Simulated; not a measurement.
**Simulated STM of Co monolayer on Al(111), started ferromagnetic**

Aim: Tersoff-Hamann images and vacuum spectra of Co monolayer on Al(111), started ferromagnetic.

Calculated with an electronic-structure code; plane-wave DFT, PBE, built-in PAW, in the first sound run; inputs show where later runs differ.

## (1) Starting point

The cell holds 10 atoms: 8 Al and 2 Co. Cell: a = 5.728 Å, b = 2.864 Å, c = 26.353 Å, α = 90.0°, β = 90.0°, γ = 60.0°. Vacuum lies along c.

## (2) Relaxation

The structure is relaxed first, because levels and dipoles at a surface follow the positions of the outer atoms.

The input, input.yaml:

```yaml
crystal:
  lattice:
    - [5.7275649276, 0.0, 0.0]
    - [1.4318912319, 2.4801083646, 0.0]
    - [0.0, 0.0, 26.3530743609]
  atoms:
    - { symbol: Al, position: [0.33333333, 0.66666667, 0.3225430128] }
    - { symbol: Al, position: [0.83333333, 0.66666667, 0.3225430128] }
    - { symbol: Al, position: [0.0, 0.0, 0.4112715064] }
    - { symbol: Al, position: [0.5, 0.0, 0.4112715064] }
    - { symbol: Al, position: [0.16666667, 0.33333333, 0.5] }
    - { symbol: Al, position: [0.66666667, 0.33333333, 0.5] }
    - { symbol: Al, position: [0.33333333, 0.66666667, 0.5887284936] }
    - { symbol: Al, position: [0.83333333, 0.66666667, 0.5887284936] }
    - { symbol: Co, position: [0.0, 0.0, 0.6774569872], spin: 3.0 }
    - { symbol: Co, position: [0.5, 0.0, 0.6774569872], spin: 3.0 }
magnetization:
  spin_polarized: true
kpoints:
  mp_grid: { grid: [6, 11, 1] }
hamiltonian:
  xc: pbe
scf:
  occupations: { method: fermi_dirac, width: 0.1 }
  convergence: { dr2_threshold: 1.0e-08 }
efield:
  axis: 3
  dipole_correction: true
  ramp_position: 0.97
  ramp_width: 0.06
relax:
  f_tol: 0.015
  max_steps: 90
  constraints: [{ sites: [0, 1, 2, 3] }]
output:
  write_potential: true
  write_density: true
  volumetric_format: npy
```

Started as:

```console
dft run input.yaml --threads 2 --pin off --max-ram 3072MiB --backend cpu --events-out ev --progress --plain --runs-dir out
```

Numbers of over 12 decimals in the logs are rounded to 6 here.

What it wrote:

```text
Warning: crystal.symmetry: narrowed to the stabiliser of the k-point mesh — unitary ops 4 → 2; excluded 2 operations that carry a point of the 6×11×1 mesh (shift [0, 0, 0]) off the mesh (the run samples exactly the mesh kpoints.mp_grid names, as under crystal.symmetry.detect: false, and its converged state has the mesh's symmetry, not the crystal's; ε∞, the Born charges and the force constants of a linear response (`dielectric:` by the response, `phonons.method: dfpt`) are averaged over those of the crystal's operations that the state keeps within a tolerance, where `mesh_tensors`, `unaveraged_element` or `gamma_mean_max_change_ev_ang2` stands beside them; [rest of the remark cut]
Engine: dft, aarch64-unknown-linux-gnu
Pseudopotentials: kind: paw
Pseudopotential: Al, paw, valence charge 3, recommended cutoff 420 eV (normal), Al.paw
Pseudopotential: Co, paw, valence charge 17, recommended cutoff 420 eV (normal), Co.paw
Functional definition: PBE
  parameter kappa = 0.804
  parameter beta = 0.066725
  exchange = pbe_x(kappa = kappa, mu = beta*pi^2/3)
  correlation = pbe_c(beta = beta)
Crystal: 10 atoms, lattice volume = 374.345 Å³
Basis set: ecut = 420 eV, 7333 PW (Γ), exchange–correlation on 80×40×360 points (8 copies of the dense FFT grid, shifted against one another)
Bands: 42, of which v1, the nominal top of the filled ones, is band 29 counted from 1 (28 counted from 0)
Symmetry: 2 space group operations
k-points: 34 of 66 (time reversal used)
Non-local potential: Al, projectors of the file, l = 0: 2, l = 1: 2, l = 2: 1
Non-local potential: Co, projectors of the file, l = 0: 3, l = 1: 2, l = 2: 3, l = 3: 1
PAW form: soft (Blöchl's): semilocal exchange-correlation on the pseudo side does not see the compensation charge
PAW one-centre angular grid: Al, 110 points (default); XC on 64 Gauss nodes
PAW one-centre angular grid: Co, 590 points (default); XC on 64 Gauss nodes
Initial density: superposition of atomic densities (neutral atoms: chi_scale 0, normalization atom)
Starting moments: Σ|m| = 6 μB on 2 of 10 sites
Initial wavefunctions: pseudopotential atomic-orbital guess
Functional: x = pbe(κ = 0.804, μ = 0.219515), c = pbe(β = 0.066725)
SCF iter   1: F=—  HF=-14548.345882 eV  |F-HF|=—  |Δ(HF+E_count)|=         —  Δρ=1.52e-2 (↑1.52e-2 ↓1.15e-2)  dr2=1.29e1  dr2_m=3.07e-1  M=4.834 μB ∫|m|=5.221 μB  β_m=1.00  ethr=3.10e-3  p=-0.000 e·Å  D=-2.31e-7 V/Å  ΔV_dip=0.00 eV  dr2_dipole=3.13e-1  V_vac-E_F(+/−)=6.55/6.55 eV  ⟨swp⟩=12.5  Hψ=16167  notcnv=0  defer=6
Mixer restart at iter 1: flushing history
efield: sawtooth ramp at fractional position 0.9700 (set: `efield.ramp_position`, or a place that a band, a saddle search or an elastic batch's reference lends), width 0.0600; the density the first Hamiltonian is built on has a dipole p = -0.000 e·Å; the dipole correction subtracts the counter field D = -2.31e-7 V/Å, which shifts the + side's vacuum level by +0.00 eV against the − side's; the planar-averaged density in the ramp window peaks in size at 5.1e-6 e/Å³
preconditioner: auto → LDOS  [metal: Δε(μ)=0.005 eV  Ē_g=5.855 eV  σ=0.100 eV  W_gap=0.01  n_scr=42 (ndim 8)  ℏωp=12.4 eV  f_vac=0.473  D(μ)=9.05/eV (n_scr^D=42)]
spin=Collinear: LDOS preconditioning applied to the charge; magnetization (m = ρ↑ − ρ↓) channel mixes plain (no charge-response kernel on spin).
SCF iter   2: F=—  HF=-14548.310729 eV  |F-HF|=—  |Δ(HF+E_count)|=   3.52e-2  Δρ=9.00e-3 (↑9.00e-3 ↓6.32e-3)  dr2=5.39e0  dr2_m=3.18e-2  M=4.475 μB ∫|m|=5.132 μB  β_m=0.49  ethr=3.10e-3  p=-0.020 e·Å  D=-9.72e-3 V/Å  ΔV_dip=0.26 eV  dr2_dipole=3.63e-2  V_vac-E_F(+/−)=6.07/5.81 eV  ⟨swp⟩=2.6  Hψ=4447  notcnv=0  defer=45
density mixer auto → msr1: a metal under ldos (density of states about μ 1.68 of a free-electron gas's, 42 screened modes)
SCF iter   3: F=—  HF=-14548.418113 eV  |F-HF|=—  |Δ(HF+E_count)|=   1.07e-1  Δρ=3.29e-3 (↑3.29e-3 ↓3.26e-3)  dr2=1.95e-1  dr2_m=2.17e-2  M=3.929 μB ∫|m|=4.866 μB  β_m=0.69  ethr=3.10e-3  p=-0.062 e·Å  D=-2.99e-2 V/Å  ΔV_dip=0.79 eV  dr2_dipole=1.75e-2  V_vac-E_F(+/−)=5.22/4.43 eV  ⟨swp⟩=3.5  Hψ=5388  notcnv=0  defer=64
SCF iter   4: F=—  HF=-14548.718683 eV  |F-HF|=—  |Δ(HF+E_count)|=         —  Δρ=7.73e-3 (↑5.32e-3 ↓7.73e-3)  dr2=2.17e-1  dr2_m=1.44e-1  M=3.554 μB ∫|m|=4.403 μB  β_m=0.69  ethr=3.36e-4  p=-0.065 e·Å  D=-3.14e-2 V/Å  ΔV_dip=0.83 eV  dr2_dipole=7.23e-2  V_vac-E_F(+/−)=4.99/4.16 eV  ⟨swp⟩=2.8  Hψ=5220  notcnv=0  defer=74
SCF iter   5: F=—  HF=-14548.732500 eV  |F-HF|=—  |Δ(HF+E_count)|=   1.38e-2  Δρ=2.42e-3 (↑2.27e-3 ↓2.42e-3)  dr2=1.45e-2  dr2_m=1.84e-2  M=3.579 μB ∫|m|=4.344 μB  β_m=0.84  ethr=3.36e-4  p=-0.061 e·Å  D=-2.97e-2 V/Å  ΔV_dip=0.78 eV  dr2_dipole=3.82e-3  V_vac-E_F(+/−)=4.88/4.10 eV  ⟨swp⟩=1.9  Hψ=3603  notcnv=0  defer=78
SCF iter   6: F=—  HF=-14548.738273 eV  |F-HF|=—  |Δ(HF+E_count)|=   5.77e-3  Δρ=1.21e-3 (↑1.26e-4 ↓1.21e-3)  dr2=3.52e-3  dr2_m=1.35e-3  M=3.581 μB ∫|m|=4.282 μB  β_m=0.78  ethr=2.49e-5  p=-0.059 e·Å  D=-2.84e-2 V/Å  ΔV_dip=0.75 eV  dr2_dipole=6.13e-4  V_vac-E_F(+/−)=4.84/4.09 eV  ⟨swp⟩=2.8  Hψ=5078  notcnv=0  defer=78
SCF iter   7: F=—  HF=-14548.738053 eV  |F-HF|=—  |Δ(HF+E_count)|=   2.20e-4  Δρ=4.06e-4 (↑4.06e-4 ↓1.88e-4)  dr2=2.81e-4  dr2_m=2.34e-4  M=3.584 μB ∫|m|=4.280 μB  β_m=0.89  ethr=6.08e-6  p=-0.057 e·Å  D=-2.76e-2 V/Å  ΔV_dip=0.73 eV  dr2_dipole=2.63e-5  V_vac-E_F(+/−)=4.82/4.09 eV  ⟨swp⟩=2.5  Hψ=4841  notcnv=0  defer=79
SCF iter   8: F=—  HF=-14548.738179 eV  |F-HF|=—  |Δ(HF+E_count)|=   1.26e-4  Δρ=8.43e-5 (↑2.08e-5 ↓8.43e-5)  dr2=2.33e-5  dr2_m=6.81e-6  M=3.581 μB ∫|m|=4.263 μB  β_m=0.95  ethr=4.84e-7  p=-0.056 e·Å  D=-2.72e-2 V/Å  ΔV_dip=0.72 eV  dr2_dipole=2.62e-6  V_vac-E_F(+/−)=4.82/4.10 eV  ⟨swp⟩=2.4  Hψ=4972  notcnv=0  defer=79
SCF iter   9: F=—  HF=-14548.738208 eV  |F-HF|=—  |Δ(HF+E_count)|=   2.87e-5  Δρ=4.61e-5 (↑2.32e-5 ↓4.61e-5)  dr2=6.24e-6  dr2_m=3.51e-6  M=3.582 μB ∫|m|=4.262 μB  β_m=0.97  ethr=4.02e-8  p=-0.056 e·Å  D=-2.72e-2 V/Å  ΔV_dip=0.72 eV  dr2_dipole=8.85e-7  V_vac-E_F(+/−)=4.82/4.10 eV  ⟨swp⟩=2.1  Hψ=4689  notcnv=0  defer=79
SCF iter  10: F=—  HF=-14548.738212 eV  |F-HF|=—  |Δ(HF+E_count)|=   3.95e-6  Δρ=2.24e-5 (↑6.21e-6 ↓2.24e-5)  dr2=2.67e-6  dr2_m=5.24e-7  M=3.583 μB ∫|m|=4.262 μB  β_m=0.99  ethr=1.08e-8  p=-0.056 e·Å  D=-2.72e-2 V/Å  ΔV_dip=0.72 eV  dr2_dipole=4.76e-8  V_vac-E_F(+/−)=4.82/4.10 eV  ⟨swp⟩=2.2  Hψ=4495  notcnv=0  defer=79
[...]
density mixer auto → msr1: a metal under ldos (density of states about μ 1.63 of a free-electron gas's, 42 screened modes)
SCF iter   3: F=—  HF=-14549.752704 eV  |F-HF|=—  |Δ(HF+E_count)|=   7.57e-5  Δρ=1.82e-4 (↑1.58e-4 ↓1.82e-4)  dr2=4.80e-4  dr2_m=3.48e-5  M=2.326 μB ∫|m|=2.944 μB  β_m=0.58  ethr=2.61e-6  p=-0.045 e·Å  D=-2.16e-2 V/Å  ΔV_dip=0.57 eV  dr2_dipole=4.54e-5  V_vac-E_F(+/−)=4.56/3.99 eV  ⟨swp⟩=1.5  Hψ=3320  notcnv=0  defer=106
SCF iter   4: F=—  HF=-14549.752725 eV  |F-HF|=—  |Δ(HF+E_count)|=   2.13e-5  Δρ=5.74e-5 (↑5.74e-5 ↓2.52e-5)  dr2=1.35e-5  dr2_m=2.77e-6  M=2.324 μB ∫|m|=2.942 μB  β_m=0.62  ethr=8.28e-7  p=-0.044 e·Å  D=-2.14e-2 V/Å  ΔV_dip=0.56 eV  dr2_dipole=2.44e-6  V_vac-E_F(+/−)=4.56/3.99 eV  ⟨swp⟩=2.0  Hψ=3610  notcnv=0  defer=106
SCF iter   5: F=—  HF=-14549.752729 eV  |F-HF|=—  |Δ(HF+E_count)|=   3.49e-6  Δρ=2.40e-5 (↑2.33e-5 ↓2.40e-5)  dr2=5.09e-6  dr2_m=1.58e-6  M=2.324 μB ∫|m|=2.942 μB  β_m=0.81  ethr=2.33e-8  p=-0.044 e·Å  D=-2.13e-2 V/Å  ΔV_dip=0.56 eV  dr2_dipole=3.25e-6  V_vac-E_F(+/−)=4.55/3.99 eV  ⟨swp⟩=2.2  Hψ=4585  notcnv=0  defer=106
SCF iter   6: F=—  HF=-14549.752732 eV  |F-HF|=—  |Δ(HF+E_count)|=   3.11e-6  Δρ=3.80e-5 (↑3.80e-5 ↓1.07e-5)  dr2=9.20e-6  dr2_m=1.65e-6  M=2.322 μB ∫|m|=2.940 μB  β_m=0.77  ethr=8.78e-9  p=-0.044 e·Å  D=-2.12e-2 V/Å  ΔV_dip=0.56 eV  dr2_dipole=2.94e-6  V_vac-E_F(+/−)=4.55/3.99 eV  ⟨swp⟩=2.6  Hψ=5219  notcnv=0  defer=106
SCF iter   7: F=—  HF=-14549.752731 eV  |F-HF|=—  |Δ(HF+E_count)|=   1.34e-6  Δρ=7.66e-6 (↑7.66e-6 ↓6.12e-6)  dr2=9.93e-7  dr2_m=9.79e-9  M=2.322 μB ∫|m|=2.939 μB  β_m=0.76  ethr=8.78e-9  p=-0.044 e·Å  D=-2.12e-2 V/Å  ΔV_dip=0.56 eV  dr2_dipole=6.14e-8  V_vac-E_F(+/−)=4.55/3.99 eV  ⟨swp⟩=2.2  Hψ=4288  notcnv=0  defer=106
SCF iter   8: F=—  HF=-14549.752731 eV  |F-HF|=—  |Δ(HF+E_count)|=   1.12e-7  Δρ=3.94e-6 (↑3.94e-6 ↓1.07e-6)  dr2=1.48e-7  dr2_m=1.52e-8  M=2.322 μB ∫|m|=2.940 μB  β_m=0.67  ethr=1.71e-9  p=-0.044 e·Å  D=-2.12e-2 V/Å  ΔV_dip=0.56 eV  dr2_dipole=3.31e-8  V_vac-E_F(+/−)=4.55/3.99 eV  ⟨swp⟩=2.0  Hψ=3950  notcnv=0  defer=106
SCF iter   9: F=—  HF=-14549.752731 eV  |F-HF|=—  |Δ(HF+E_count)|=   1.76e-8  Δρ=5.10e-7 (↑3.88e-7 ↓5.10e-7)  dr2=6.43e-9  dr2_m=4.30e-10  M=2.322 μB ∫|m|=2.939 μB  β_m=0.75  ethr=2.55e-10  p=-0.044 e·Å  D=-2.12e-2 V/Å  ΔV_dip=0.56 eV  dr2_dipole=6.74e-10  V_vac-E_F(+/−)=4.55/3.99 eV  ⟨swp⟩=2.1  Hψ=3949  notcnv=0  defer=106
SCF iter  10: F=—  HF=-14549.752731 eV  |F-HF|=—  |Δ(HF+E_count)|=   1.08e-8  Δρ=3.04e-7 (↑8.89e-8 ↓3.04e-7)  dr2=4.07e-10  dr2_m=8.74e-11  M=2.322 μB ∫|m|=2.939 μB  β_m=0.88  ethr=1.11e-11  p=-0.044 e·Å  D=-2.12e-2 V/Å  ΔV_dip=0.56 eV  dr2_dipole=2.79e-12  V_vac-E_F(+/−)=4.55/3.99 eV  ⟨swp⟩=2.1  Hψ=4179  notcnv=0  defer=106
SCF iter  11: F=-14549.752731 eV  HF=-14549.752731 eV  |F-HF|=6.58e-10  |Δ(HF+E_count)|=   4.02e-9  Δρ=2.82e-7 (↑9.94e-8 ↓2.82e-7)  dr2=8.30e-10  dr2_m=1.18e-10  M=2.322 μB ∫|m|=2.939 μB  ethr=1.00e-12  p=-0.044 e·Å  D=-2.12e-2 V/Å  ΔV_dip=0.56 eV  dr2_dipole=2.96e-10  V_vac-E_F(+/−)=4.55/3.99 eV  ⟨swp⟩=5.8  Hψ=16505  notcnv=0
SCF 6 converged in 11 iterations: F = -14549.752731 eV  dr2 = 8.30e-10
relax step   6: F+E_penalty+E_count = -14549.75273085 eV  Δ(F+E_penalty+E_count) = -3.833e-4 eV  max|allowed force component| = 3.237e-3 eV/Å  Δτ_max = 0.0114 Å  (11 SCF iters, accepted)
NSCF: frozen V_eff on 34 k-points
the band table was solved once a step of the walk had ended and its energy, with any forces and stress, was formed, with the checks that follow a solve (16625 applications of the Hamiltonian). They found nothing against the state; the energy, forces and stress were not computed again (output.eigenvalues in the input reference)
WARN: The output density's exchange-correlation potential varies sharply where the density is thin. Do not read a vacuum level from v_tot or v_xc, or from such a field of the output density. On a cell that repeats whose density bears no net charge and no dipole along the vacuum's axis use v_es (v_loc + v_h of the components); under efield.dipole_correction with no amplitude use v_es + v_field, which holds any externa [...]
SCF converged after 11 iterations
Magnetization: 2.3218 μB (30.1609 up, 27.8391 down)
Absolute magnetization: 2.9430 μB (∫|ρ↑−ρ↓|, with the PAW one-centre terms)
Spin contamination: 0.2800 ħ² per cell (⟨S²⟩ above its minimum at these occupations)
Per-site moments (μB) at R_I (Å): [(0.00666197, 1.181310), (0.00666197, 1.181310), (0.00379296, 1.165437), (0.00379296, 1.165437), (0.00413396, 1.165437), (0.00413396, 1.165437), (-0.029218, 0.991523), (-0.029218, 0.991523), (1.239117, 0.991523), (1.239117, 0.991523)]
Free energy (F): -14549.752731 eV
Harris-Foulkes:  -14549.752731 eV  (|F-HF|=6.58e-10)
Internal energy: -14549.517150 eV  (E = F + TS)
E sigma→0 (E₀):  -14549.634940 eV
Entropy (-TS):   -0.235581 eV (-23.558 meV/atom)
Fermi energy:    1.357143 eV
Dipole field:    D = -0.021185 V/Å  (p = -0.043827 e·Å, saw-weighted, corrected)
Work function:   Φ+ = 4.5531 eV   Φ− = 3.9949 eV
Levels:          The Fermi level and band energies are counted from a zero that moves with the ramp; work functions are not
--- Per-component energies (eV) ---
  E_band       = -1123.704920
  E_kinetic    = 1082.936063
  E_local      = -47505.851672  (includes V_loc(G=0)·N_el)
  E_nonlocal   = 1003.904009
  E_hartree    = 22973.645656
  E_xc         = -629.274554
  E_vxc        = -632.888909  (∫ρ·V_xc dr)
  E_paw        = -6777.454803  (= ΣΔE_a)
  E_vpaw       = -1021.407359  (= ΣTr[D̂ρ^β])
  E_aug_tail   = 0.000128  (compensation charges beyond the density's cutoff)
  E_efield     = 0.000464  (sawtooth field / dipole correction)
  E_vefield    = 2.304275  (∫n·V_field dr)
  E_ewald      = 15302.577559
  E_smearing   = -0.235581  (= −TS)
  E_closure    = 0.000000  (closes the sum)
  Σ components = -14549.752731   (vs F -14549.752731, Δ=0.00e0)
--- Forces (eV/Å), atoms counted from 1 ---
  atom   1  Al    -0.00414736     0.00265862    -0.00137226
  atom   2  Al    -0.00414736     0.00265862    -0.00137226
  atom   3  Al     0.00419535    -0.00273012     0.00057013
  atom   4  Al     0.00419535    -0.00273012     0.00057013
  atom   5  Al    -0.00008524    -0.00002575    -0.00195989
  atom   6  Al    -0.00008524    -0.00002575    -0.00195989
  atom   7  Al     0.00001881     0.00010817    -0.00047892
  atom   8  Al     0.00001881     0.00010817    -0.00047892
  atom   9  Co     0.00001846    -0.00001090     0.00323666
  atom  10  Co     0.00001846    -0.00001090     0.00323666
  max |Σ_I F_I| component: 8.57e-6 eV/Å
--- Band table (eV; the first three rows and the last of 68) ---
  k-point 0 ↑: bands = [... 25 lower, 0.2370, 0.3183, 0.3770, 0.3790, 0.6704, 1.1716, 1.6529, 1.7117, ... 9 higher]
  k-point 1 ↑: bands = [... 25 lower, 0.0882, 0.2966, 0.3575, 0.5097, 0.8532, 1.0765, 1.9254, 2.1153, ... 9 higher]
  k-point 2 ↑: bands = [... 25 lower, -0.1030, 0.3080, 0.5361, 0.8970, 0.9849, 1.8852, 2.1136, 2.4258, ... 9 higher]
  k-point 33 ↓: bands = [... 25 lower, 0.7852, 0.8848, 1.0533, 1.2563, 1.6732, 2.0506, 2.2615, 2.3239, ... 9 higher]
--- Relaxed structure (6 steps of the walk, 6 accepted, 0 SCFs on fresh bases) ---
  F+E_penalty+E_count = -14549.75273085 eV   max|allowed force component| = 3.237e-3 eV/Å
  atoms:
    - { symbol: Al, position: [0.333333, 0.66666667, 0.3225430128] }
    - { symbol: Al, position: [0.833333, 0.66666667, 0.3225430128] }
    - { symbol: Al, position: [0.0, 0.0, 0.4112715064] }
    - { symbol: Al, position: [0.500000, 0.0, 0.4112715064] }
    - { symbol: Al, position: [0.166853, 0.334249, 0.498268] }
    - { symbol: Al, position: [0.666853, 0.334249, 0.498268] }
    - { symbol: Al, position: [0.334147, 0.667097, 0.587032] }
    - { symbol: Al, position: [0.834147, 0.667097, 0.587032] }
    - { symbol: Co, position: [0.000971814, 0.000195825, 0.653265] }
    - { symbol: Co, position: [0.500972, 0.000195825, 0.653265] }
```

It took 13 min on 2 threads of Arm Neoverse N1, shared host; peak memory 1.1 GiB; 26 min of CPU time.

Step by step:

| step | energy less that of the first step (eV) | largest force component (eV/Å) |
| --- | --- | --- |
| 1 | 0.0000 | 1.1691 |
| 2 | -0.6594 | 0.9550 |
| 3 | -0.9452 | 0.2718 |
| 4 | -1.0074 | 0.0680 |
| 5 | -1.0141 | 0.0370 |
| 6 | -1.0145 | 0.0032 |

The atoms that moved most (Å):

| atom | dx | dy | dz | length |
| --- | --- | --- | --- | --- |
| Co10 | 0.006 | 0.000 | -0.638 | 0.638 |
| Co9 | 0.006 | 0.000 | -0.638 | 0.638 |
| Al6 | 0.002 | 0.002 | -0.046 | 0.046 |
| Al5 | 0.002 | 0.002 | -0.046 | 0.046 |
| Al8 | 0.005 | 0.001 | -0.045 | 0.045 |
| Al7 | 0.005 | 0.001 | -0.045 | 0.045 |

Numbers from this step:

```
energy at zero smearing        : -14549.6349 eV
total moment                   : 2.322 μB
work function, upper face      : 4.553 eV
work function, lower face      : 3.995 eV
dipole along the normal        : -0.04383 e·Å
step between the vacuum levels : 0.5583 eV
```

Site moment by atom:

| atom | site moment (μB) |
| --- | --- |
| Al1 | 0.01 |
| Al2 | 0.01 |
| Al3 | 0.00 |
| Al4 | 0.00 |
| Al5 | 0.00 |
| Al6 | 0.00 |
| Al7 | -0.03 |
| Al8 | -0.03 |
| Co9 | 1.24 |
| Co10 | 1.24 |

The relaxation took 6 steps and lowered the energy by 1.0 eV; the largest force on the free atoms ends at 0.0032 eV/Å.

The work function of the upper face is 4.55 eV.

(Part 1 of 3 ends here.)

[Logs are printed without paths, hosts, clocks, repeated set-up lines and the standing remarks that a program may print on its own settings, such as how far it seeks lower states.]

[Hosts, paths, dates, database ids (printed as entryN), source tags and the programs' standing remarks are cut or masked in the printed files.]
